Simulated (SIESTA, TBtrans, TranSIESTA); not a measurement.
# Transport through 13 atomic layers of ZnS(001), S-terminated, between Fe(100) leads, part 2 of 4

How much does the conductance of 13 atomic layers of ZnS(001), S-terminated, between Fe(100) leads change when one lead's moments are turned? The current runs along the third cell vector; the first and last atoms are layers of the leads.

SIESTA 5.4.2, TranSIESTA 5.4.2 and TBtrans 5.4.2; PBE, numerical atomic orbitals (SZP), PseudoDojo norm-conserving files converted to PSML; Green functions with half-infinite leads (the session's first sound run).

So far. Step 2 (One principal layer of the lead): SIESTA lists orbital radii in bohr. The longest on the lead's atoms, 6.58 bohr, is 3.48 Å, so two such orbitals overlap up to 6.96 Å; the nearest atoms of layers two apart are 10.11 Å apart. The projectors of the pseudopotentials let the Hamiltonian reach a little farther than the overlap.

### Step 3. Self-consistent junction, 0 V, case parallel

This step: PBE, numerical atomic orbitals (SZP), PseudoDojo norm-conserving files converted to PSML; open system by non-equilibrium Green functions (TranSIESTA 5.4.2).

The scattering region is made self-consistent with the leads attached; the density comes from a contour in the complex plane, and the charge is free to flow in or out.

DEV.fdf

```
SystemLabel DEV
NumberOfAtoms 47
NumberOfSpecies 3
%block ChemicalSpeciesLabel
  1 26 Fe
  2 16 S
  3 30 Zn
%endblock ChemicalSpeciesLabel
LatticeConstant 1.0 Ang
%block LatticeVectors
  4.002224 0.000000 0.000000
  0.000000 4.002224 0.000000
  0.000000 0.000000 41.250048
%endblock LatticeVectors
AtomicCoordinatesFormat Ang
%block AtomicCoordinatesAndAtomicSpecies
  0.000000 0.000000 0.707500 1
  2.001112 2.001112 0.707500 1
  2.001112 0.000000 2.122500 1
  0.000000 2.001112 2.122500 1
  0.000000 0.000000 3.537500 1
  2.001112 2.001112 3.537500 1
  2.001112 0.000000 4.952500 1
  0.000000 2.001112 4.952500 1
  0.000000 0.000000 6.367500 1
  2.001112 2.001112 6.367500 1
  2.001112 0.000000 7.782500 1
  0.000000 2.001112 7.782500 1
  0.000000 0.000000 9.197500 1
  2.001112 2.001112 9.197500 1
  2.001112 0.000000 10.612500 1
  0.000000 2.001112 10.612500 1
  0.000000 0.000000 12.026024 2
  2.001112 0.000000 13.341274 3
  2.001112 2.001112 14.656524 2
  0.000000 2.001112 15.971774 3
  0.000000 0.000000 17.287024 2
  2.001112 0.000000 18.602274 3
  2.001112 2.001112 19.917524 2
  0.000000 2.001112 21.232774 3
  0.000000 0.000000 22.548024 2
  2.001112 0.000000 23.863274 3
  2.001112 2.001112 25.178524 2
  0.000000 2.001112 26.493774 3
  0.000000 0.000000 27.809024 2
  2.001112 0.000000 29.222548 1
  0.000000 2.001112 29.222548 1
  0.000000 0.000000 30.637548 1
  2.001112 2.001112 30.637548 1
  2.001112 0.000000 32.052548 1
  0.000000 2.001112 32.052548 1
  0.000000 0.000000 33.467548 1
  2.001112 2.001112 33.467548 1
  2.001112 0.000000 34.882548 1
  0.000000 2.001112 34.882548 1
  0.000000 0.000000 36.297548 1
  2.001112 2.001112 36.297548 1
  2.001112 0.000000 37.712548 1
  0.000000 2.001112 37.712548 1
  0.000000 0.000000 39.127548 1
  2.001112 2.001112 39.127548 1
  2.001112 0.000000 40.542548 1
  0.000000 2.001112 40.542548 1
%endblock AtomicCoordinatesAndAtomicSpecies
%block DM.InitSpin
  1 2.50
  2 2.50
  3 2.50
  4 2.50
  5 2.50
  6 2.50
  7 2.50
  8 2.50
  9 2.50
  10 2.50
  11 2.50
  12 2.50
  13 2.50
  14 2.50
  15 2.50
  16 2.50
  30 2.50
  31 2.50
  32 2.50
  33 2.50
  34 2.50
  35 2.50
  36 2.50
  37 2.50
  38 2.50
  39 2.50
  40 2.50
  41 2.50
  42 2.50
  43 2.50
  44 2.50
  45 2.50
  46 2.50
  47 2.50
%endblock DM.InitSpin
XC.Functional GGA
XC.Authors PBE
PAO.BasisSize SZP
PAO.EnergyShift 0.01 Ry
PAO.SplitNorm 0.15
Mesh.Cutoff 300 Ry
ElectronicTemperature 300 K
Spin polarized
MaxSCFIterations 200
SCF.MustConverge true
SCF.DM.Tolerance 0.002
SCF.H.Tolerance 0.03 eV
TS.SCF.DM.Tolerance 0.0001
TS.SCF.H.Tolerance 2.205e-04 Ry
SCF.Mixer.Method Pulay
SCF.Mixer.Weight 0.05
SCF.Mixer.History 10
WriteMullikenPop 1
%block kgrid.MonkhorstPack
  6 0 0 0.0
  0 6 0 0.0
  0 0 2 0.0
%endblock kgrid.MonkhorstPack
%block TS.Elecs
  Left
  Right
%endblock TS.Elecs
%block TS.Elec.Left
  HS ELEC.TSHS
  DM-init bulk
  chemical-potential Left
  semi-inf-direction -A3
  electrode-position 1
  bulk true
  Eta 0.0001 eV
  Out-of-core true
  tbt.Out-of-core false
%endblock TS.Elec.Left
%block TS.Elec.Right
  HS ELEC.TSHS
  DM-init bulk
  chemical-potential Right
  semi-inf-direction +A3
  electrode-position end -1
  bulk true
  Eta 0.0001 eV
  Out-of-core true
  tbt.Out-of-core false
%endblock TS.Elec.Right
%block TS.ChemPots
  Left
  Right
%endblock TS.ChemPots
%block TS.ChemPot.Left
  mu V/2
  contour.eq
    begin
      C-Left
      T-Left
    end
%endblock TS.ChemPot.Left
%block TS.Contour.C-Left
  part circle
  from -150.0 eV + V/2 to -10 kT + V/2
  points 40
  method g-legendre
%endblock TS.Contour.C-Left
%block TS.Contour.T-Left
  part tail
  from prev to inf
  points 10
  method g-fermi
%endblock TS.Contour.T-Left
%block TS.ChemPot.Right
  mu -V/2
  contour.eq
    begin
      C-Right
      T-Right
    end
%endblock TS.ChemPot.Right
%block TS.Contour.C-Right
  part circle
  from -150.0 eV - V/2 to -10 kT - V/2
  points 40
  method g-legendre
%endblock TS.Contour.C-Right
%block TS.Contour.T-Right
  part tail
  from prev to inf
  points 10
  method g-fermi
%endblock TS.Contour.T-Right
TS.Elecs.Neglect.Principal true
TS.Contours.Eq.Pole 2.5 eV
%block TS.Contours.nEq
  neq
%endblock TS.Contours.nEq
%block TS.Contour.nEq.neq
  part line
  from -|V|/2 - 5 kT to |V|/2 + 5 kT
  delta 0.02 eV
  method mid-rule
%endblock TS.Contour.nEq.neq
Diag.ParallelOverK true
SaveElectrostaticPotential true
DM.UseSaveDM true
SolutionMethod transiesta
TS.Voltage 0 eV
TS.SCF.dQ.Converge false
TS.Contours.nEq.Eta 0.005 eV
```

On the command line:

```console
OMP_NUM_THREADS=1 mpirun -n 4 siesta DEV.fdf > parallel.scf0.out
```

Output:

```text
[set-up: chosen lines alone; mixer, timer, moment and ruler lines and repeats of a warning are left out throughout]
                           *  WELCOME TO SIESTA  *
reinit: Reading from file DEV.fdf
reinit: System Label: DEV
Semicore shell(s) with  8 electrons included in the valence for Fe
Semicore shell(s) with  8 electrons included in the valence for Zn
# WARNING: This information might be incomplete!
siesta: System type = bulk
initatomlists: Number of atoms, orbitals, and projectors:     47   583   846
redata: Spin configuration                          = collinear
redata: Mesh Cutoff                                 =   300.0000 Ry
redata: Max. number of SCF Iter                     =      200
Total number of electrons:   706.000000
siesta: k-grid: Number of k-points = 46
Electrode: Left has very few k-points in the semi-infinite direction, at least 20 is recommended.
ts: Voltage                                         =    0.0000 Volts
ts: Electronic temperature                          =  300.000000 K
ts: Solution method                                 =    BTD
ts:           >> Electrodes <<
ts: >> Left
ts:   Semi-infinite direction for electrode         = negative wrt. E3
ts:   Chemical shift                                =    0.000000 eV
ts:   Electronic temperature                        =  300.000000 K
ts:   Bulk H, S in electrode region                 =    T
ts: >> Right
ts:   Semi-infinite direction for electrode         = positive wrt. E3
ts:   Chemical shift                                =    0.000000 eV
ts:   Electronic temperature                        =  300.000000 K
ts:   Bulk H, S in electrode region                 =    T
ts:            >> Residual contour <<
ts:    Number of poles                              =   16
ts:          >> Equilibrium contour <<
 Left principal cell is perfect!
 Right principal cell is perfect!
Attempting to read DM, EDM from TSDE file... Failed...
Attempting to read DM from file... Failed...
transiesta: Initialization run using siesta
InitMesh: MESH = 48 x 48 x 432 = 995328
InitMesh: Mesh cutoff (required, used) =   300.000   303.124 Ry
[...]
iscf     Eharris(eV)        E_KS(eV)     FreeEng(eV)     dDmax    Ef(eV) dHmax(eV)
   scf:    1   -83587.663629  -129316.449326  -129316.655197  0.962714 -0.905348**********
   scf:    2  2021155.703331   500364.919262   500364.892260  8.079289-28.494348**********
   scf:    3  -211798.935811    -4088.349730    -4088.474471  8.003628 -2.155977**********
   scf:    4  -185858.606071  -133071.515731  -133071.638061  1.933385 -3.736527**********
   scf:    5  -156219.757527  -147545.109789  -147545.242268  0.537389 -2.943576919.299698
   scf:    6  -143365.412333  -150410.632830  -150410.710997  0.271090 -1.800008502.975297
   scf:    7  -149007.656676  -150170.281583  -150170.364440  0.169064 -1.623930505.635236
   scf:    8  -149822.293438  -151785.920483  -151786.000205  0.390435 -2.943871182.037025
   scf:    9  -152149.191409  -152063.135906  -152063.229613  0.142400 -2.792888 46.035193
   scf:   10  -150120.112330  -151497.698712  -151497.769028  0.261019 -2.336850273.181121
   scf:   11  -152224.599302  -152087.170129  -152087.269339  0.190027 -3.452100 72.473367
   scf:   12  -150680.784502  -151685.064483  -151685.145897  0.281249 -4.218147211.646287
[... 135 further cycles ...]
ts-scf:  112  -185358.555995  -185358.554247  -185358.554247  0.000086 -4.338525  0.003872
ts-q:         D        E1        C1        E2        C2         dQ    Qup-Qdn
ts-q:   321.247   191.133     0.840   191.133     0.778 -0.141E-02  0.768E+02
ts-scf:  113  -185358.562007  -185358.558111  -185358.558111  0.000200 -4.338525  0.003228
ts-q:   321.247   191.133     0.840   191.133     0.778 -0.140E-02  0.768E+02
ts-scf:  114  -185358.558294  -185358.558190  -185358.558190  0.000068 -4.338525  0.003241
ts-q:   321.249   191.133     0.840   191.133     0.776 -0.142E-02  0.768E+02
ts-scf:  115  -185358.561651  -185358.559933  -185358.559933  0.000445 -4.338525  0.002823
ts-q:   321.249   191.133     0.841   191.133     0.776 -0.135E-02  0.768E+02
ts-scf:  116  -185358.559477  -185358.559650  -185358.559650  0.000158 -4.338525  0.001631
ts-q:   321.251   191.133     0.840   191.133     0.775 -0.143E-02  0.768E+02
ts-scf:  117  -185358.552971  -185358.556371  -185358.556371  0.000310 -4.338525  0.006222
ts-q:   321.250   191.133     0.840   191.133     0.776 -0.140E-02  0.768E+02
ts-scf:  118  -185358.561012  -185358.558667  -185358.558667  0.000227 -4.338525  0.004900
ts-q:   321.249   191.133     0.840   191.133     0.776 -0.139E-02  0.768E+02
ts-scf:  119  -185358.555445  -185358.557048  -185358.557048  0.000067 -4.338525  0.003252
ts-q:   321.249   191.133     0.840   191.133     0.777 -0.137E-02  0.768E+02
ts-scf:  120  -185358.555320  -185358.556165  -185358.556165  0.000090 -4.338525  0.003587
ts-q:   321.248   191.133     0.840   191.133     0.777 -0.137E-02  0.768E+02
ts-scf:  121  -185358.556320  -185358.556241  -185358.556241  0.000022 -4.338525  0.003529
ts-q:   
[... cut ...]
[...]
transiesta: Charge distribution, target =    706.00000
Total charge                  [Q]  :    391.40749    314.59115    705.99864
Device                        [D]  :    173.07084    148.17730
Left                          [E1] :   108.38104     82.75222
Left                 / device [C1] :     0.56475      0.27545
Right                         [E2] :   108.38104     82.75222
Right                / device [C2] :     0.57765      0.19940
Other                         [O]  :      0.43216      0.43458
Excess charge                [dQ]  : -1.36105E-03
[...]
siesta: Final energy (eV):
siesta:  Band Struct. =  -25717.705708
siesta:       Kinetic =   69605.119106
siesta:       Hartree =  367414.216247
siesta:         Edftu =       0.000000
siesta:       Eso     =       0.000000
siesta:    Ext. field =       0.000000
siesta:         Exch. =  -19651.032363
siesta:         Corr. =   -1137.677966
siesta:     Bulk bias =       0.000000
siesta:   Exch.-corr. =  -20788.710329
siesta:  Ion-electron = -808841.866097
siesta:       Ion-ion =  240481.211653
siesta:       Ekinion =       0.000000
siesta: D3 dispersion =       0.000000
siesta:         Total = -152130.029421
ts:         E-dN  =       0.000000
ts:     Band Stru =  -11826.010717
ts:       Kinetic =   31738.375874
ts:      Ion-elec = -804203.649575
ts:         Total = -185358.556131
siesta:         Fermi =      -4.338525
[...]
WARNING: BASIS_ENTHALPY and BASIS_HARRIS_ENTHALPY files are deprecated. They will be removed in future releases.
[...]
Job completed
Job completed
```

The job ended after 49 min (4 MPI ranks of Arm Neoverse V1, shared host; peak memory 1.4 GiB).

This step gave:

```yaml
orbitals: 583
excess_charge_of_the_open_region: -0.00136 e
```

Mulliken moment by element, in μB:

| element | atoms | mean | spread (r.m.s.) | least | largest |
| --- | --- | --- | --- | --- | --- |
| Fe | 34 | 2.26 | 0.19 | 2.13 | 2.79 |
| S | 7 | 0.01 | 0.01 | 0.00 | 0.03 |
| Zn | 6 | 0.00 | 0.00 | 0.00 | 0.00 |

The atoms farthest from the mean of their element:

| atom | x, y, z (Å) | Mulliken moment (μB) |
| --- | --- | --- |
| Fe16 | 0.00, 2.00, 10.61 | 2.79 |
| Fe30 | 2.00, 0.00, 29.22 | 2.79 |
| Fe15 | 2.00, 0.00, 10.61 | 2.61 |
| Fe31 | 0.00, 2.00, 29.22 | 2.61 |
| Fe14 | 2.00, 2.00, 9.20 | 2.53 |
| Fe13 | 0.00, 0.00, 9.20 | 2.42 |
| Fe33 | 2.00, 2.00, 30.64 | 2.40 |
| Fe8 | 0.00, 2.00, 4.95 | 2.13 |

The open region is not held to a fixed charge; it ends 0.0014 electron under neutrality, which is small.

(Part 2 of 4 ends here.)

[Logs are printed without paths, hosts, clocks, repeated set-up lines and the standing remarks that a program may print on its own settings, such as how far it seeks lower states.]

[Hosts, paths, dates, database ids (printed as entryN), source tags and the programs' standing remarks are cut or masked in the printed files.]

[The hand estimate by Mott's formula is printed only where it lies within 25 % of the full integral.]
